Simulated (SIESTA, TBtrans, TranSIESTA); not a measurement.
# Transport through 3 layers of Pt in Ir(111), on the host's in-plane sites (relaxed at zero bias, lead layers held), part 2 of 2

Wanted: T(E) and the current-voltage curve of 3 layers of Pt in Ir(111), on the host's in-plane sites (relaxed at zero bias, lead layers held). The current runs along the third cell vector; the first and last atoms are layers of the leads.

SIESTA 5.4.2, TranSIESTA 5.4.2 and TBtrans 5.4.2; LDA, numerical atomic orbitals (DZP), PseudoDojo norm-conserving files converted to PSML; Green functions with half-infinite leads (the session's first sound run).

So far, conductance (G₀): step 5 (T(E) at 0 V, case first run) 0.868. Also open channels of the lead: step 5 1.69.

## (8) The open system under bias, bias 0.2 V

This step: LDA, numerical atomic orbitals (DZP), PseudoDojo norm-conserving files converted to PSML; open system by non-equilibrium Green functions (TranSIESTA 5.4.2).

The bias moves on to 0.2 V from the last converged density.

DEV.fdf reads:

```
SystemLabel DEV
NumberOfAtoms 15
NumberOfSpecies 2
%block ChemicalSpeciesLabel
  1 77 Ir
  2 78 Pt
%endblock ChemicalSpeciesLabel
LatticeConstant 1.0 Ang
%block LatticeVectors
  2.736503 0.000000 0.000000
  1.368252 2.369881 0.000000
  0.000000 0.000000 34.048341
%endblock LatticeVectors
AtomicCoordinatesFormat Ang
%block AtomicCoordinatesAndAtomicSpecies
  0.000000 0.000000 1.117173 1
  1.368252 0.789960 3.351518 1
  2.736503 1.579921 5.585864 1
  0.000000 0.000000 7.833848 1
  1.368252 0.789960 10.078796 1
  2.736503 1.579921 12.292516 1
  -0.000000 0.000000 14.608639 2
  1.368252 0.789960 17.024168 2
  2.736503 1.579921 19.439702 2
  0.000000 -0.000000 21.755824 1
  1.368252 0.789960 23.969544 1
  2.736503 1.579921 26.214493 1
  0.000000 0.000000 28.462477 1
  1.368252 0.789960 30.696822 1
  2.736503 1.579921 32.931168 1
%endblock AtomicCoordinatesAndAtomicSpecies
XC.Functional LDA
XC.Authors PW92
PAO.BasisSize DZP
PAO.EnergyShift 0.01 Ry
PAO.SplitNorm 0.15
Mesh.Cutoff 300 Ry
ElectronicTemperature 300 K
Spin non-polarized
MaxSCFIterations 120
SCF.MustConverge true
SCF.DM.Tolerance 0.002
SCF.H.Tolerance 0.03 eV
TS.SCF.DM.Tolerance 0.0001
TS.SCF.H.Tolerance 3.675e-04 Ry
SCF.Mixer.Method Pulay
SCF.Mixer.Weight 0.05
SCF.Mixer.History 4
WriteMullikenPop 1
%block kgrid.MonkhorstPack
  10 0 0 0.0
  0 10 0 0.0
  0 0 2 0.0
%endblock kgrid.MonkhorstPack
%block TS.Elecs
  Left
  Right
%endblock TS.Elecs
%block TS.Elec.Left
  HS ELEC.TSHS
  DM-init bulk
  chemical-potential Left
  semi-inf-direction -A3
  electrode-position 1
  bulk true
  Eta 0.0001 eV
  Out-of-core true
  tbt.Out-of-core false
%endblock TS.Elec.Left
%block TS.Elec.Right
  HS ELEC.TSHS
  DM-init bulk
  chemical-potential Right
  semi-inf-direction +A3
  electrode-position end -1
  bulk true
  Eta 0.0001 eV
  Out-of-core true
  tbt.Out-of-core false
%endblock TS.Elec.Right
%block TS.ChemPots
  Left
  Right
%endblock TS.ChemPots
%block TS.ChemPot.Left
  mu V/2
  contour.eq
    begin
      C-Left
      T-Left
    end
%endblock TS.ChemPot.Left
%block TS.Contour.C-Left
  part circle
  from -120.0 eV + V/2 to -10 kT + V/2
  points 40
  method g-legendre
%endblock TS.Contour.C-Left
%block TS.Contour.T-Left
  part tail
  from prev to inf
  points 10
  method g-fermi
%endblock TS.Contour.T-Left
%block TS.ChemPot.Right
  mu -V/2
  contour.eq
    begin
      C-Right
      T-Right
    end
%endblock TS.ChemPot.Right
%block TS.Contour.C-Right
  part circle
  from -120.0 eV - V/2 to -10 kT - V/2
  points 40
  method g-legendre
%endblock TS.Contour.C-Right
%block TS.Contour.T-Right
  part tail
  from prev to inf
  points 10
  method g-fermi
%endblock TS.Contour.T-Right
TS.Elecs.Neglect.Principal true
TS.Contours.Eq.Pole 2.5 eV
%block TS.Contours.nEq
  neq
%endblock TS.Contours.nEq
%block TS.Contour.nEq.neq
  part line
  from -|V|/2 - 5 kT to |V|/2 + 5 kT
  delta 0.02 eV
  method mid-rule
%endblock TS.Contour.nEq.neq
Diag.ParallelOverK true
SaveElectrostaticPotential true
DM.UseSaveDM true
SolutionMethod transiesta
TS.Voltage 0.2 eV
TS.SCF.dQ.Converge false
TS.Contours.nEq.Eta 0.005 eV
```

Launch:

```sh
> OMP_NUM_THREADS=1 mpirun -n 4 siesta DEV.fdf > main.scf0.2.out
```

Wall time 16 min (4 MPI ranks of Arm Neoverse V1, shared host); peak memory 0.87 GiB.

The potential energy less that at 0 V, bias 0.2 V oscillates, so the rows of the table below give means over windows of 2 Å about each position, cut where the curve ends. Its maxima inside the range that stand out by 2 % of the span (Å: eV): 6.2: 0.109, 11.7: 0.0510, 12.7: 0.0436, 15.2: 0.0143, 25.6: -0.0385. Its minima: 8.5: 0.0309, 12.3: 0.0358, 14.7: -0.00230, 22.2: -0.0518, 27.8: -0.110.

Electrostatic, planar mean. Table of potential energy less that at 0 V, bias 0.2 V by z; means over each step:

z (Å), potential energy less that at 0 V, bias 0.2 V (eV) and a bar from the least value:
```
        0      0.100 #############################
        2      0.102 ##############################
        4      0.103 ##############################
        6      0.104 ##############################
        8      0.045 #####################
       10      0.039 #####################
       12      0.044 #####################
       14      0.016 #################
       16      0.007 ################
       18     -0.013 #############
       20     -0.041 #########
       22     -0.048 ########
       24     -0.045 #########
       26     -0.049 ########
       28     -0.105 
       30     -0.104 
       32     -0.102
```

The open region is not held to a fixed charge; it ends 0.0065 electron under neutrality, which is small. Over a third of the bias falls in the electrode layers or within 2 Å of them; a longer scattering region was not tried.

## (9) Transmission and current under bias, bias 0.2 V

This step: LDA, numerical atomic orbitals (DZP), PseudoDojo norm-conserving files converted to PSML; open system by non-equilibrium Green functions (TBtrans 5.4.2).

TBT.fdf reads:

```
TS.Voltage 0.2 eV
%block TBT.k
  18 0 0 0.0
  0 18 0 0.0
  0 0 1 0.0
%endblock TBT.k
%block TBT.Contour.line
  from -1.02 eV to 1.02 eV
  delta 0.04 eV
  method mid-rule
%endblock TBT.Contour.line
TBT.T.Bulk true
TBT.DOS.Gf true
TBT.T.Eig 0
TBT.Elecs.Eta 0.0001 eV
%include DEV.fdf
```

Launch:

```sh
> OMP_NUM_THREADS=1 mpirun -n 4 tbtrans TBT.fdf > main.tbt0.2.out
```

The job ended after 58 s (4 MPI ranks; peak memory 0.19 GiB).

This step gave:

```yaml
transmission_at_the_fermi_level: 0.8323
current: 1.27e-5 A, both spins
```

One spin; bias 0.2 V. Transmission against energy, zero at the mean Fermi level:

| energy (eV) | transmission |
| --- | --- |
| -1.000 | 1.09 |
| -0.960 | 1.08 |
| -0.880 | 1.10 |
| -0.840 | 1.09 |
| -0.800 | 1.10 |
| -0.760 | 1.11 |
| -0.720 | 1.08 |
| -0.680 | 1.07 |
| -0.640 | 1.05 |
| -0.560 | 1.05 |
| -0.520 | 1.00 |
| -0.440 | 0.887 |
| -0.400 | 0.916 |
| -0.360 | 0.956 |
| -0.280 | 0.908 |
| -0.240 | 0.860 |
| -0.200 | 0.828 |
| -0.120 | 0.849 |
| -0.080 | 0.844 |
| -0.040 | 0.845 |
| 0.000 | 0.832 |
| 0.040 | 0.789 |
| 0.080 | 0.791 |
| 0.120 | 0.786 |
| 0.200 | 0.741 |
| 0.240 | 0.711 |
| 0.280 | 0.701 |
| 0.360 | 0.671 |
| 0.400 | 0.687 |
| 0.440 | 0.682 |
| 0.520 | 0.682 |
| 0.560 | 0.680 |
| 0.640 | 0.668 |
| 0.680 | 0.616 |
| 0.720 | 0.588 |
| 0.800 | 0.569 |
| 0.840 | 0.561 |
| 0.880 | 0.581 |
| 0.960 | 0.563 |
| 1.000 | 0.571 |

The current is 12.7 μA for both spins, so I/V is 0.819 G0. TBtrans prints one spin, half of that.

## (10) The open system under bias, bias 0.3 V

This step: LDA, numerical atomic orbitals (DZP), PseudoDojo norm-conserving files converted to PSML; open system by non-equilibrium Green functions (TranSIESTA 5.4.2).

The bias moves on to 0.3 V from the last converged density.

DEV.fdf, as its differences from that of step 8:

```diff
@@ -139,3 +139,3 @@
 SolutionMethod transiesta
-TS.Voltage 0.2 eV
+TS.Voltage 0.3 eV
 TS.SCF.dQ.Converge false
```

Launch:

```sh
> OMP_NUM_THREADS=1 mpirun -n 4 siesta DEV.fdf > main.scf0.3.out
```

It took 19 min on 4 MPI ranks; peak memory 0.87 GiB.

The run stopped without converging, so none of its numbers is a property of the system.

Under bias the cycle did not settle; smaller steps in voltage or gentler mixing are the usual cure. The sweep ends here.

## (11) Current against voltage, case first run

This step: LDA, numerical atomic orbitals (DZP), PseudoDojo norm-conserving files converted to PSML; open system by non-equilibrium Green functions (SIESTA post-processed).

The currents of all voltages are gathered, beside the estimate that a fixed zero-bias T(E) would give.

Current through one cell, both spins against bias:

| bias (V) | self-consistent (μA) | from the zero-bias transmission (μA) |
| --- | --- | --- |
| 0.0000 | 0 | 0 |
| 0.1000 | 6.60 | 6.70 |
| 0.2000 | 12.7 | 13.3 |

## (12) The junction at zero bias: shift = 0.02

This step: LDA, numerical atomic orbitals (DZP), PseudoDojo norm-conserving files converted to PSML; open system by non-equilibrium Green functions (TranSIESTA 5.4.2).

Changed here: energy shift 0.02 Ry. The energy shift sets how far the orbitals reach: a smaller one gives longer tails, which matter for tunnelling. The electrode was run again at this level first.

DEV.fdf, as its differences from that of step 10:

```diff
@@ -34,3 +34,3 @@
 PAO.BasisSize DZP
-PAO.EnergyShift 0.01 Ry
+PAO.EnergyShift 0.02 Ry
 PAO.SplitNorm 0.15
@@ -39,3 +39,3 @@
 Spin non-polarized
-MaxSCFIterations 120
+MaxSCFIterations 200
 SCF.MustConverge true
@@ -44,6 +44,6 @@
 TS.SCF.DM.Tolerance 0.0001
-TS.SCF.H.Tolerance 3.675e-04 Ry
+TS.SCF.H.Tolerance 2.205e-04 Ry
 SCF.Mixer.Method Pulay
 SCF.Mixer.Weight 0.05
-SCF.Mixer.History 4
+SCF.Mixer.History 10
 WriteMullikenPop 1
@@ -139,3 +139,3 @@
 SolutionMethod transiesta
-TS.Voltage 0.3 eV
+TS.Voltage 0 eV
 TS.SCF.dQ.Converge false
```

Launch:

```sh
> OMP_NUM_THREADS=1 mpirun -n 4 siesta DEV.fdf > main.v0.scf0.out
```

Wall time 2.8 min (4 MPI ranks); peak memory 0.91 GiB.

Numbers from this step:

* excess charge of the open region: -0.00734 e

The open region is not held to a fixed charge; it ends 0.0073 electron under neutrality, which is small.

## (13) T(E) at 0 V: shift = 0.02

This step: LDA, numerical atomic orbitals (DZP), PseudoDojo norm-conserving files converted to PSML; open system by non-equilibrium Green functions (TBtrans 5.4.2).

TBT.fdf, as its differences from that of step 9:

```diff
@@ -1,2 +1,2 @@
-TS.Voltage 0.2 eV
+TS.Voltage 0 eV
 %block TBT.k
```

Launch:

```sh
> OMP_NUM_THREADS=1 mpirun -n 4 tbtrans TBT.fdf > main.v0.tbt0.out
```

Wall time 58 s (4 MPI ranks); peak memory 0.2 GiB.

This step gave:

```yaml
transmission_at_the_fermi_level: 0.8798
conductance: 0.8619 G₀
conductance_per_area: 1.03e15 S/m²
```

One spin. Table of transmission by energy, zero at the Fermi level:

| energy (eV) | transmission |
| --- | --- |
| -1.000 | 1.12 |
| -0.960 | 1.10 |
| -0.920 | 1.14 |
| -0.880 | 1.11 |
| -0.840 | 1.12 |
| -0.800 | 1.10 |
| -0.720 | 1.13 |
| -0.680 | 1.11 |
| -0.640 | 1.07 |
| -0.560 | 1.14 |
| -0.520 | 1.06 |
| -0.440 | 0.943 |
| -0.400 | 0.916 |
| -0.360 | 0.947 |
| -0.320 | 0.980 |
| -0.280 | 0.936 |
| -0.240 | 0.899 |
| -0.200 | 0.861 |
| -0.120 | 0.874 |
| -0.080 | 0.866 |
| -0.040 | 0.890 |
| 0.000 | 0.880 |
| 0.040 | 0.829 |
| 0.080 | 0.808 |
| 0.120 | 0.797 |
| 0.200 | 0.758 |
| 0.240 | 0.732 |
| 0.280 | 0.685 |
| 0.360 | 0.704 |
| 0.400 | 0.694 |
| 0.440 | 0.697 |
| 0.520 | 0.689 |
| 0.560 | 0.689 |
| 0.640 | 0.683 |
| 0.680 | 0.626 |
| 0.720 | 0.593 |
| 0.800 | 0.574 |
| 0.840 | 0.578 |
| 0.880 | 0.583 |
| 0.960 | 0.580 |
| 1.000 | 0.579 |

The conductance is 0.862 G0, 0.68 % under that of the case first run. Per area that is a resistance of 9.7e-4 Ω µm², or 0.463 fΩ m² once the contact resistance of the lead's 1.647 channels (thermal mean) is taken off.

## (14) Current against voltage, case energy shift 0.02 Ry

This step: LDA, numerical atomic orbitals (DZP), PseudoDojo norm-conserving files converted to PSML; open system by non-equilibrium Green functions (SIESTA post-processed).

The current through one cell, both spins by bias:

| bias (V) | self-consistent (μA) | from the zero-bias transmission (μA) |
| --- | --- | --- |
| 0.0000 | 0 | 0 |
| 0.1000 | 6.53 | 6.65 |
| 0.2000 | 12.5 | 13.2 |

## (15) Summary of results

| Quantity | Value |
| --- | --- |
| conductance, first run | 0.868 G₀ |
| conductance, energy shift 0.02 Ry | 0.862 G₀ |
| largest force component left on a free atom in the relaxation shown, at its settings | 0.0499 eV/Å |
| current at 0.2 V, first run | 12.7 μA |
| current at 0.2 V, energy shift 0.02 Ry | 12.5 μA |

**Reading.** The junction conducts 0.868 G0 at zero bias and carries 12.7 μA at 0.2 V. In the case first run the junction passes 52 % of what the lead's channels allow. At 0.2 V the self-consistent current is 0.96 times what the zero-bias transmission gives. The transverse mesh and the energy step were not refined, so the conductance is not shown to be converged. TranSIESTA warns that the electrodes have fewer than the 20 k-points along the current that it recommends. The film keeps the host's in-plane lattice and layer stacking, a strained phase that need not be stable. Spin-orbit coupling is left out. Of the session's 18 records, 5 are not shown: repeated electrode runs and relaxations, cycles of the same form as earlier ones, some side tests of settings, or summaries that rest on unsound runs.

[Logs are printed without paths, hosts, clocks, repeated set-up lines and the standing remarks that a program may print on its own settings, such as how far it seeks lower states.]

[Hosts, paths, dates, database ids (printed as entryN), source tags and the programs' standing remarks are cut or masked in the printed files.]
